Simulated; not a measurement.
## VNiPd in the AlB2 type: lattice stability ahead of a resistivity run

Question: is the lattice of VNiPd in the AlB2 type stable, and if so, what are its coupling constant and resistivity?

Calculated with an electronic-structure code; DFT PBE, scalar-relativistic, plane waves, PAW; PAW set soft_1.

The structure was built from a prototype and need not be the compound's stable phase.

### 1. The starting structure

Symmetry: P-6m2, No. 187, hexagonal system. The conventional cell has a = 3.512 Å, b = 3.512 Å, c = 3.688 Å, α = 90.00°, β = 90.00°, γ = 120.00°. Nearest to V lie 6 Pd at 2.74 Å and 6 Ni at 2.74 Å. Nearest to Pd lie 3 Ni at 2.03 Å and 6 V at 2.74 Å. Ni has 3 Pd at 2.03 Å and 6 V at 2.74 Å nearest. Farther neighbours are not listed.

As a file:

```cif
data_structure
_symmetry_space_group_name_H-M 'P-6m2'
_symmetry_Int_Tables_number 187
_cell_length_a 3.5120
_cell_length_b 3.5120
_cell_length_c 3.6877
_cell_angle_alpha 90.000
_cell_angle_beta 90.000
_cell_angle_gamma 120.000
_cell_volume 39.39
loop_
_atom_site_label
_atom_site_type_symbol
_atom_site_symmetry_multiplicity
_atom_site_Wyckoff_symbol
_atom_site_fract_x
_atom_site_fract_y
_atom_site_fract_z
_atom_site_occupancy
V1 V 1 a 0.00000 0.00000 0.00000 1
Pd1 Pd 1 d 0.33333 0.66667 0.50000 1
Ni1 Ni 1 f 0.66667 0.33333 0.50000 1
```

### 2. Rough relaxation

The start is far from rest, so a relaxation with loose thresholds does the first part.

Input file input.yaml:

```yaml
crystal:
  lattice:
    - [3.51205, 0.0, 0.0]
    - [-1.75602, 3.04152, 0.0]
    - [0.0, 0.0, 3.68765]
  atoms:
    - { symbol: V, position: [0.0, 0.0, 0.0] }
    - { symbol: Pd, position: [0.33333333, 0.66666667, 0.5] }
    - { symbol: Ni, position: [0.66666667, 0.33333333, 0.5] }
kpoints:
  mp_grid: { grid: [6, 6, 6] }
hamiltonian:
  xc: pbe
  pseudopotentials: { kind: paw, paw: { folder: soft_1 } }
scf:
  occupations: { method: gaussian, width: 0.1 }
output:
  forces: true
  stress: true
  eigenvalues: true
relax:
  adjacent_minimum: "off"
  f_tol: 0.05
  max_steps: 80
  cell: { stress_tol: 0.5 }
```

On the command line:

```sh
dft run input.yaml --threads 4 --pin off --max-ram 12288MiB --backend cpu --events-out ev --progress --plain --runs-dir out
```

Numbers of over 12 decimals in the logs are rounded to 6 here.

The log of the run:

```text
The last accepted step is kept in <dir> (removed where the run ends without a failure and the disk answers)
Engine: dft, x86_64-unknown-linux-gnu
Pseudopotentials: kind: paw
Pseudopotential: V, paw, valence charge 13, recommended cutoff 420 eV (normal), soft_1/V.paw
Pseudopotential: Pd, paw, valence charge 18, recommended cutoff 420 eV (normal), soft_1/Pd.paw
Pseudopotential: Ni, paw, valence charge 18, recommended cutoff 420 eV (normal), soft_1/Ni.paw
Functional definition: PBE
  parameter kappa = 0.804
  parameter beta = 0.066725
  exchange = pbe_x(kappa = kappa, mu = beta*pi^2/3)
  correlation = pbe_c(beta = beta)
Crystal: 3 atoms, lattice volume = 39.391 Å³
Basis set: ecut = 420 eV, 775 PW (Γ), exchange–correlation on 48×48×50 points (8 copies of the dense FFT grid, shifted against one another)
Bands: 30, of which v1, the nominal top of the filled ones, is band 25 counted from 1 (24 counted from 0)
Symmetry: 12 space group operations
Space group: P-6m2 (ITA 187), of the structure as read, at distance tolerance 3.4e-5 Å
k-points: 28 of 216 (time reversal used)
Non-local potential: V, projectors of the file, l = 0: 3, l = 1: 2, l = 2: 3, l = 3: 1
Non-local potential: Pd, projectors of the file, l = 0: 2, l = 1: 2, l = 2: 2, l = 3: 1
Non-local potential: Ni, projectors of the file, l = 0: 3, l = 1: 2, l = 2: 3, l = 3: 1
PAW form: soft (Blöchl's): semilocal exchange-correlation on the pseudo side does not see the compensation charge
PAW one-centre angular grid: V, 590 points (default); XC on 64 Gauss nodes
PAW one-centre angular grid: Pd, 590 points (default); XC on 64 Gauss nodes
PAW one-centre angular grid: Ni, 590 points (default); XC on 64 Gauss nodes
Initial density: superposition of atomic densities (chi_scale 0.1, normalization cell, long waves kept (reshape's long-wave potential 0.00 eV rms))
Initial wavefunctions: pseudopotential atomic-orbital guess
Functional: x = pbe(κ = 0.804, μ = 0.219515), c = pbe(β = 0.066725)
SCF iter   1: F=—  HF=-15737.116394 eV  |F-HF|=—  |Δ(HF+E_count)|=         —  Δρ=6.32e-1  dr2=2.48e2  ethr=3.10e-3  ⟨swp⟩=4.2  Hψ=2767  notcnv=0
preconditioner: auto → Kerker (q_TF=auto, 2.829 Å⁻¹)  [metal: Δε(μ)=0.021 eV  Ē_g=5.846 eV  σ=0.100 eV  W_gap=0.12  n_scr=20 (ndim 8)  ℏωp=29.6 eV  f_vac=0.000  D(μ)=5.04/eV (n_scr^D=70)]
SCF iter   2: F=—  HF=-15724.752043 eV  |F-HF|=—  |Δ(HF+E_count)|=    1.24e1  Δρ=2.77e-1  dr2=5.05e1  ethr=3.10e-3  ⟨swp⟩=3.1  Hψ=1970  notcnv=0  defer=14
SCF iter   3: F=—  HF=-15721.224003 eV  |F-HF|=—  |Δ(HF+E_count)|=    3.53e0  Δρ=7.29e-2  dr2=3.16e0  ethr=3.10e-3  ⟨swp⟩=3.0  Hψ=1822  notcnv=0  defer=5
SCF iter   4: F=—  HF=-15720.947463 eV  |F-HF|=—  |Δ(HF+E_count)|=   2.77e-1  Δρ=4.58e-2  dr2=1.41e0  ethr=3.10e-3  ⟨swp⟩=2.1  Hψ=1075  notcnv=0  defer=2
SCF iter   5: F=—  HF=-15720.832104 eV  |F-HF|=—  |Δ(HF+E_count)|=   1.15e-1  Δρ=1.60e-2  dr2=1.86e-1  ethr=2.87e-3  ⟨swp⟩=2.0  Hψ=1090  notcnv=0  defer=2
SCF iter   6: F=—  HF=-15720.813638 eV  |F-HF|=—  |Δ(HF+E_count)|=   1.85e-2  Δρ=8.53e-3  dr2=4.96e-2  ethr=3.80e-4  ⟨swp⟩=2.0  Hψ=1001  notcnv=0  defer=2
SCF iter   7: F=—  HF=-15720.809968 eV  |F-HF|=—  |Δ(HF+E_count)|=   3.67e-3  Δρ=2.75e-3  dr2=5.37e-3  ethr=1.01e-4  ⟨swp⟩=1.0  Hψ=846  notcnv=0  defer=2
SCF iter   8: F=—  HF=-15720.809478 eV  |F-HF|=—  |Δ(HF+E_count)|=   4.90e-4  Δρ=8.47e-4  dr2=2.00e-4  ethr=1.10e-5  ⟨swp⟩=1.5  Hψ=866  notcnv=0  defer=2
SCF iter   9: F=—  HF=-15720.809458 eV  |F-HF|=—  |Δ(HF+E_count)|=   1.97e-5  Δρ=4.27e-4  dr2=8.52e-5  ethr=4.09e-7  ⟨swp⟩=2.0  Hψ=1074  notcnv=0  defer=2
SCF iter  10: F=—  HF=-15720.809551 eV  |F-HF|=—  |Δ(HF+E_count)|=   9.26e-5  Δρ=1.06e-4  dr2=6.19e-6  ethr=1.74e-7  ⟨swp⟩=1.4  Hψ=859  notcnv=0  defer=2
SCF iter  11: F=—  HF=-15720.809551 eV  |F-HF|=—  |Δ(HF+E_count)|=   4.34e-7  Δρ=2.72e-5  dr2=1.88e-7  ethr=1.26e-8  ⟨swp⟩=1.4  Hψ=859  notcnv=0  defer=2
SCF iter  12: F=-15720.809550 eV  HF=-15720.809551 eV  |F-HF|=6.79e-8  |Δ(HF+E_count)|=   2.92e-8  Δρ=1.41e-5  dr2=9.09e-8  ethr=2.04e-10  ⟨swp⟩=4.8  Hψ=3145  notcnv=0
SCF 1 converged in 12 iterations: F = -15720.809550 eV  dr2 = 9.09e-8
  greatest PAW one-centre occupation: 1.001 electrons in one spin orbital (limit 2), on the Ni atom at site 2 (counted from 0), in its partial waves of l = 1
relax step   1: F+E_penalty+E_count = -15720.80955049 eV  Δ(F+E_penalty+E_count) = +0.000e0 eV  max|allowed force component| = 2.390e-16 eV/Å  Δτ_max = 0.0000 Å  P = +52.630 GPa  Ω = 39.391 Å³  (12 SCF iters, dr2 threshold 1.00e-7 eV, accepted)
Crystal: 3 atoms, lattice volume = 42.956 Å³
Basis set: ecut = 420 eV, 865 PW (Γ), exchange–correlation on 48×48×50 points (8 copies of the dense FFT grid, shifted against one another)
Initial density: handed on by an earlier stage of this run
Initial wavefunctions: those handed on with the density
iter 1 solved again at ethr=2.13e-3 eV; its pass at ethr=3.10e-3 eV (dr2=1.04e0 eV) is discarded
SCF iter   1: F=—  HF=-15722.352412 eV  |F-HF|=—  |Δ(HF+E_count)|=         —  Δρ=3.80e-2  dr2=1.04e0  ethr=2.13e-3  ⟨swp⟩=1.0  Hψ=4805  notcnv=0
preconditioner: auto → Kerker (q_TF=auto, 2.789 Å⁻¹)  [metal: Δε(μ)=0.002 eV  Ē_g=4.990 eV  σ=0.100 eV  W_gap=0.01  n_scr=20 (ndim 8)  ℏωp=28.3 eV  f_vac=0.000  D(μ)=7.94/eV (n_scr^D=144)]
SCF iter   2: F=—  HF=-15722.271935 eV  |F-HF|=—  |Δ(HF+E_count)|=   8.05e-2  Δρ=1.47e-2  dr2=1.76e-1  ethr=2.13e-3  ⟨swp⟩=2.0  Hψ=945  notcnv=0
SCF iter   3: F=—  HF=-15722.251854 eV  |F-HF|=—  |Δ(HF+E_count)|=   2.01e-2  Δρ=5.82e-3  dr2=2.56e-2  ethr=3.60e-4  ⟨swp⟩=1.0  Hψ=1057  notcnv=0
SCF iter   4: F=—  HF=-15722.248822 eV  |F-HF|=—  |Δ(HF+E_count)|=   3.03e-3  Δρ=1.89e-3  dr2=1.79e-3  ethr=5.23e-5  ⟨swp⟩=1.3  Hψ=855  notcnv=0
SCF iter   5: F=—  HF=-15722.248634 eV  |F-HF|=—  |Δ(HF+E_count)|=   1.88e-4  Δρ=9.56e-4  dr2=3.53e-4  ethr=3.66e-6  ⟨swp⟩=2.5  Hψ=1400  notcnv=0
SCF iter   6: F=—  HF=-15722.248590 eV  |F-HF|=—  |Δ(HF+E_count)|=   4.43e-5  Δρ=3.39e-4  dr2=3.03e-5  ethr=7.20e-7  ⟨swp⟩=1.1  Hψ=841  notcnv=0
SCF iter   7: F=—  HF=-15722.248622 eV  |F-HF|=—  |Δ(HF+E_count)|=   3.21e-5  Δρ=1.18e-4  dr2=6.02e-6  ethr=6.18e-8  ⟨swp⟩=2.1  Hψ=1304  notcnv=0
SCF iter   8: F=—  HF=-15722.248621 eV  |F-HF|=—  |Δ(HF+E_count)|=   1.52e-6  Δρ=3.53e-5  dr2=5.15e-7  ethr=1.23e-8  ⟨swp⟩=2.0  Hψ=1261  notcnv=0
SCF iter   9: F=-15722.248621 eV  HF=-15722.248621 eV  |F-HF|=3.78e-8  |Δ(HF+E_count)|=   9.53e-8  Δρ=1.63e-5  dr2=7.17e-8  ethr=6.12e-10  ⟨swp⟩=5.8  Hψ=3620  notcnv=0
SCF 2 converged in 9 iterations: F = -15722.248621 eV  dr2 = 7.17e-8
[...]
[... from here on, the SCF cycles and remarks between the steps are left out ...]
relax step   4: F+E_penalty+E_count = -15723.60847297 eV  Δ(F+E_penalty+E_count) = -5.208e-1 eV  max|allowed force component| = 4.395e-17 eV/Å  Δτ_max = 0.0000 Å  P = +1.914 GPa  Ω = 43.734 Å³  energy of the carried Pulay correction = -4.177e-3 eV  (9 SCF iters, dr2 threshold 3.00e-7 eV, accepted)
relax step   5: F+E_penalty+E_count = -15724.02875688 eV  Δ(F+E_penalty+E_count) = -4.203e-1 eV  max|allowed force component| = 4.009e-17 eV/Å  Δτ_max = 0.0000 Å  P = -0.270 GPa  Ω = 42.751 Å³  energy of the carried Pulay correction = -3.629e-3 eV  (8 SCF iters, dr2 threshold 3.00e-7 eV, accepted)
relax step   6: F+E_penalty+E_count = -15724.40578022 eV  Δ(F+E_penalty+E_count) = -3.770e-1 eV  max|allowed force component| = 4.318e-17 eV/Å  Δτ_max = 0.0000 Å  P = -0.595 GPa  Ω = 41.404 Å³  energy of the carried Pulay correction = -2.751e-3 eV  (8 SCF iters, dr2 threshold 3.00e-7 eV, accepted)
relax step   7: F+E_penalty+E_count = -15724.76460474 eV  Δ(F+E_penalty+E_count) = -3.588e-1 eV  max|allowed force component| = 2.467e-17 eV/Å  Δτ_max = 0.0000 Å  P = -0.329 GPa  Ω = 39.984 Å³  energy of the carried Pulay correction = -1.782e-3 eV  (8 SCF iters, dr2 threshold 3.00e-7 eV, accepted)
relax step   8: F+E_penalty+E_count = -15724.94622750 eV  Δ(F+E_penalty+E_count) = -1.816e-1 eV  max|allowed force component| = 7.016e-17 eV/Å  Δτ_max = 0.0000 Å  P = +0.955 GPa  Ω = 38.787 Å³  energy of the carried Pulay correction = -9.635e-4 eV  (8 SCF iters, dr2 threshold 3.00e-7 eV, accepted)
relax step   9: F+E_penalty+E_count = -15724.94638302 eV  Δ(F+E_penalty+E_count) = -1.555e-4 eV  max|allowed force component| = 3.238e-17 eV/Å  Δτ_max = 0.0000 Å  P = -0.510 GPa  Ω = 38.992 Å³  energy of the carried Pulay correction = -1.147e-3 eV  (6 SCF iters, dr2 threshold 3.00e-7 eV, accepted)
relax step  10: F+E_penalty+E_count = -15724.94657095 eV  Δ(F+E_penalty+E_count) = -1.879e-4 eV  max|allowed force component| = 7.228e-17 eV/Å  Δτ_max = 0.0000 Å  P = +0.008 GPa  Ω = 38.914 Å³  energy of the carried Pulay correction = -1.079e-3 eV  (6 SCF iters, dr2 threshold 3.00e-7 eV, accepted)
relax step  11: F+E_penalty+E_count = -15725.10176536 eV  Δ(F+E_penalty+E_count) = -1.552e-1 eV  max|allowed force component| = 7.768e-17 eV/Å  Δτ_max = 0.0000 Å  P = +6.025 GPa  Ω = 38.914 Å³  stress off target by 8.84e0 GPa  SCF on the basis re-selected at this cell (its energy is not comparable with the rows above)  (7 SCF iters)
relax step  12: F+E_penalty+E_count = -15725.13550183 eV  Δ(F+E_penalty+E_count) = -3.374e-2 eV  max|allowed force component| = 8.635e-17 eV/Å  Δτ_max = 0.0000 Å  P = +1.341 GPa  Ω = 39.780 Å³  energy of the carried Pulay correction = -5.890e-4 eV  (6 SCF iters, dr2 threshold 3.00e-7 eV, accepted)
relax step  13: F+E_penalty+E_count = -15725.13906753 eV  Δ(F+E_penalty+E_count) = -3.566e-3 eV  max|allowed force component| = 1.412e-17 eV/Å  Δτ_max = 0.0000 Å  P = +0.321 GPa  Ω = 39.987 Å³  energy of the carried Pulay correction = -7.333e-4 eV  (6 SCF iters, dr2 threshold 3.00e-7 eV, accepted)
iter 1 solved again at ethr=3.48e-8 eV; its pass at ethr=3.10e-3 eV (dr2=1.71e-5 eV) is discarded
SCF iter   1: F=—  HF=-15725.139179 eV  |F-HF|=—  |Δ(HF+E_count)|=         —  Δρ=7.70e-4  dr2=5.15e-6  ethr=3.48e-8  ⟨swp⟩=3.0  Hψ=5277  notcnv=0
preconditioner: auto → none  [metal: Δε(μ)=0.020 eV  Ē_g=4.743 eV  σ=0.100 eV  W_gap=0.11  n_scr=8 (ndim 8)  ℏωp=29.4 eV  f_vac=0.000  D(μ)=7.52/eV (n_scr^D=136)]
SCF iter   2: F=—  HF=-15725.139622 eV  |F-HF|=—  |Δ(HF+E_count)|=   4.43e-4  Δρ=3.85e-4  dr2=1.29e-6  ethr=1.05e-8  ⟨swp⟩=1.0  Hψ=840  notcnv=0
SCF iter   3: F=—  HF=-15725.139770 eV  |F-HF|=—  |Δ(HF+E_count)|=   1.48e-4  Δρ=1.66e-5  dr2=4.07e-8  ethr=2.64e-9  ⟨swp⟩=1.0  Hψ=840  notcnv=0
iter 4 did not close the SCF: its close was put off for the readings that it lacked (scf_convergence_deferred on its scf_iter line)
SCF iter   4: F=-15725.139770 eV  HF=-15725.139770 eV  |F-HF|=5.24e-10  |Δ(HF+E_count)|=   9.30e-8  Δρ=2.19e-6  dr2=9.41e-10  ethr=8.30e-11  ⟨swp⟩=2.0  Hψ=1179  notcnv=0
iter 5 did not close the SCF: its close was put off for the readings that it lacked (scf_convergence_deferred on its scf_iter line)
SCF iter   5: F=-15725.139770 eV  HF=-15725.139770 eV  |F-HF|=2.73e-11  |Δ(HF+E_count)|=   1.37e-9  Δρ=4.84e-7  dr2=5.55e-11  ethr=1.92e-12  ⟨swp⟩=2.5  Hψ=1346  notcnv=0
SCF iter   6: F=-15725.139770 eV  HF=-15725.139770 eV  |F-HF|=1.09e-11  |Δ(HF+E_count)|=  1.64e-11  Δρ=2.02e-7  dr2=1.28e-11  ethr=1.00e-12  ⟨swp⟩=2.0  Hψ=2147  notcnv=0
SCF 14 converged in 6 iterations: F = -15725.139770 eV  dr2 = 1.28e-11
relax step  14: F+E_penalty+E_count = -15725.13976999 eV  Δ(F+E_penalty+E_count) = -7.025e-4 eV  max|allowed force component| = 4.236e-17 eV/Å  Δτ_max = 0.0000 Å  P = +0.317 GPa  Ω = 39.987 Å³  stress off target by 4.73e-1 GPa  SCF on the basis re-selected at this cell (its energy is not comparable with the rows above)  (6 SCF iters)
basis re-selected at this cell: Δ(F+E_penalty+E_count) = -7.025e-4 eV, ΔP = -0.005 GPa vs the last step (what re-selecting the basis moved, of the pressure what is left beyond the Pulay correction that the steps carried, after the strain that the cell walked since its last selection, with what the two solves' SCF thresholds leave and, on support functions, any second-order correction that the steps lacked; it is no m [...]
SCF converged after 6 iterations
Free energy (F): -15725.139770 eV
Harris-Foulkes:  -15725.139770 eV  (|F-HF|=1.09e-11)
Internal energy: -15725.102184 eV  (E = F + TS)
E sigma→0 (E₀):  -15725.120977 eV
Entropy (-TS):   -0.037586 eV (-12.529 meV/atom)
Fermi energy:    17.935799 eV
--- Per-component energies (eV) ---
  E_band       = -600.211015
  E_kinetic    = 1082.913031
  E_local      = -5917.537107  (includes V_loc(G=0)·N_el)
  E_nonlocal   = 331.903863
  E_hartree    = 2802.737370
  E_xc         = -366.911909
  E_vxc        = -466.991534  (∫ρ·V_xc dr)
  E_paw        = -6591.621228  (= ΣΔE_a)
  E_vpaw       = -1235.976185  (= ΣTr[D̂ρ^β])
  E_aug_tail   = 0.002369  (compensation charges beyond the density's cutoff)
  E_ewald      = -7066.588574
  E_smearing   = -0.037586  (= −TS)
  E_closure    = -0.000000  (closes the sum)
  Σ components = -15725.139770   (vs F -15725.139770, Δ=0.00e0)
--- Forces (eV/Å), atoms counted from 1 ---
  atom   1  V      0.00000000     0.00000000     0.00000000
  atom   2  Pd     0.00000000    -0.00000000    -0.00000000
  atom   3  Ni    -0.00000000     0.00000000    -0.00000000
  max |Σ_I F_I| component: 3.95e-17 eV/Å
--- Stress (GPa, compression-positive) ---
        0.238679      -0.000000       0.000000
       -0.000000       0.238679       0.000000
        0.000000       0.000000       0.472659
  P = ⅓ Tr σ = 0.3167 GPa (3.167 kbar)
--- Band table (eV; the first three rows and the last of 28) ---
  k-point 0: bands = [... 21 lower, 16.8347, 17.1510, 17.1510, 17.2516, 17.2516, 19.9727, 19.9727, 24.7994, ... 1 higher]
  k-point 1: bands = [... 21 lower, 16.9197, 16.9197, 17.5311, 18.0979, 18.0979, 19.5739, 19.5739, 25.5257, ... 1 higher]
  k-point 2: bands = [... 21 lower, 16.3903, 17.2951, 19.0254, 19.0254, 19.1354, 19.1354, 19.2417, 24.4250, ... 1 higher]
  k-point 27: bands = [... 21 lower, 17.7585, 17.8199, 18.0655, 18.3595, 18.7761, 20.3057, 20.3745, 22.4240, ... 1 higher]
--- Relaxed structure (12 steps of the walk, 12 accepted, 2 SCFs on fresh bases) ---
  F+E_penalty+E_count = -15725.13976999 eV   max|allowed force component| = 4.236e-17 eV/Å   (the final SCF, on the basis selected at the relaxed cell)
  cell:  # Å, volume = 39.9875 Å³
    - [4.249611, -3.4929964997854977e-6, 0]
    - [-2.124802, 3.680273, -5.439499512034634e-18]
    - [0, -6.595039964799935e-18, 2.556792]
  atoms:
    - { symbol: V, position: [0, 0, 0] }
    - { symbol: Pd, position: [0.333333, 0.666667, 0.5] }
    - { symbol: Ni, position: [0.666667, 0.333333, 0.5] }
```

Run time: 17 s. Hardware: 4 threads of Intel Xeon 6975P-C (Granite Rapids), shared host; peak memory 0.47 GiB.

This run has no spin polarisation, although Ni and V can carry a moment.

The steps of the relaxation:

```csv
step,energy less that of the first step (eV),largest force component (eV/Å),pressure (GPa),volume (Å³)
1,0.0000,0.0000,52.63,39.39
2,-1.4391,0.0000,20.92,42.96
3,-2.2781,0.0000,7.59,44.00
4,-2.7989,0.0000,1.91,43.73
5,-3.2192,0.0000,-0.27,42.75
6,-3.5962,0.0000,-0.59,41.40
7,-3.9551,0.0000,-0.33,39.98
8,-4.1367,0.0000,0.95,38.79
9,-4.1368,0.0000,-0.51,38.99
10,-4.1370,0.0000,0.01,38.91
11*,-4.2922,0.0000,6.03,38.91
12,-4.3260,0.0000,1.34,39.78
13,-4.3295,0.0000,0.32,39.99
14*,-4.3302,0.0000,0.32,39.99
```

Relaxation steps marked * repeat the geometry before them on a plane-wave basis chosen anew for their cell, so energy and pressure can jump there.

Forces are held to the 12 operations that the run works with; a distortion that breaks them can't arise in this run.

```csv
cell as run,before,after,change
a (Å),3.512,4.250,+21.0 %
b (Å),3.512,4.250,+21.0 %
c (Å),3.688,2.557,-30.7 %
volume (Å³/atom),13.13,13.33,+1.5 %
```

The relaxed structure:

```
V Pd Ni
1.0
     4.24961    0.00000    0.00000
    -2.12480    3.68027    0.00000
     0.00000    0.00000    2.55679
V Pd Ni
1 1 1
Direct
  0.00000 0.00000 0.00000
  0.33333 0.66667 0.50000
  0.66667 0.33333 0.50000
```

Numbers from this step:

| Item | Value |
| --- | --- |
| pressure | 0.3167 GPa |
| volume per atom | 13.33 Å³/atom |
| metallic on mesh | yes |
| gap on the k-mesh | 0 eV |

The largest force is now zero by symmetry and the largest stress component 0.47 GPa.

### 3. Relaxation

Lattice constant and positions set the bands and the force constants, so the cell is relaxed first.

input.yaml, the sections that differ from step 2:

```yaml
crystal:
  lattice:
    - [4.249610643, -3.493e-06, 0.0]
    - [-2.1248022965, 3.6802725195, 0.0]
    - [0.0, 0.0, 2.5567915005]
  atoms:
    - { symbol: V, position: [0.0, 0.0, 0.0] }
    - { symbol: Pd, position: [0.3333333333, 0.6666666667, 0.5] }
    - { symbol: Ni, position: [0.6666666667, 0.3333333333, 0.5] }
kpoints:
  mp_grid: { grid: [9, 9, 12] }
relax:
  adjacent_minimum: "off"
  f_tol: 0.005
  max_steps: 80
  cell: { stress_tol: 0.05 }
# hamiltonian, scf, output: as in step 2
```

The log of the run:

```text
[the first part of the log is left out]
  E_vxc        = -466.948930  (∫ρ·V_xc dr)
  E_paw        = -6591.462564  (= ΣΔE_a)
  E_vpaw       = -1235.683356  (= ΣTr[D̂ρ^β])
  E_aug_tail   = 0.002363  (compensation charges beyond the density's cutoff)
  E_ewald      = -7065.085188
  E_smearing   = -0.021072  (= −TS)
  E_closure    = 0.000000  (closes the sum)
  Σ components = -15725.140505   (vs F -15725.140505, Δ=0.00e0)
[...]
--- Stress (GPa, compression-positive) ---
        0.007608       0.000000      -0.000000
       -0.000000       0.007608       0.000000
       -0.000000       0.000000       0.010256
  P = ⅓ Tr σ = 0.0085 GPa (0.085 kbar)
--- Band table (eV; the first three rows and the last of 84) ---
[...]
--- Relaxed structure (3 steps of the walk, 3 accepted, 1 SCFs on fresh bases) ---
[...]
cell:  # Å, volume = 40.0076 Å³
    - [4.241270, -3.486129061403173e-6, 1.949186960276418e-19]
    - [-2.120632, 3.673049, 0]
    - [1.1727344153634682e-19, 0, 2.568147]
  atoms:
    - { symbol: V, position: [0, 0, 0] }
    - { symbol: Pd, position: [0.333333, 0.666667, 0.500000] }
    - { symbol: Ni, position: [0.666667, 0.333333, 0.500000] }
```

Wall time 10 s (4 threads); peak memory 0.53 GiB.

Step by step:

```
step  energy less that of the first step (eV)  largest force component (eV/Å)  pressure (GPa)  volume (Å³)
   1                                   0.0000                          0.0000            0.09        39.99
   2                                  -0.0011                          0.0000            0.00        40.01
   3                                  -0.0011                          0.0000            0.01        40.01
   4                                  -0.0011                          0.0000            0.01        40.01
```

The log counts 1 steps on a newly chosen plane-wave basis, not all of them marked here; energy and pressure can jump at such steps.

```csv
"conventional cell, symmetrised",before,after,change
a (Å),4.250,4.241,-0.2 %
b (Å),4.250,4.241,-0.2 %
c (Å),2.557,2.568,+0.4 %
volume (Å³/atom),13.33,13.34,+0.1 %
```

Final coordinates:

```
V Pd Ni
1.0
     4.24127    0.00000    0.00000
    -2.12063    3.67305    0.00000
     0.00000    0.00000    2.56815
V Pd Ni
1 1 1
Cartesian
  0.0000 0.0000 0.0000
  0.0000 2.4487 1.2841
  2.1206 1.2243 1.2841
```

Numbers from this step:

```yaml
pressure: 0.008491 GPa
volume_per_atom: 13.34 Å³/atom
```

The largest force is now zero by symmetry and the largest stress component 0.010 GPa.

(Continued in part 2 of 3.)

[Logs are printed without paths, hosts, clocks, repeated set-up lines and the standing remarks that a program may print on its own settings, such as how far it seeks lower states.]

[Hosts, paths, dates, database ids (printed as entryN), source tags and the programs' standing remarks are cut or masked in the printed files.]
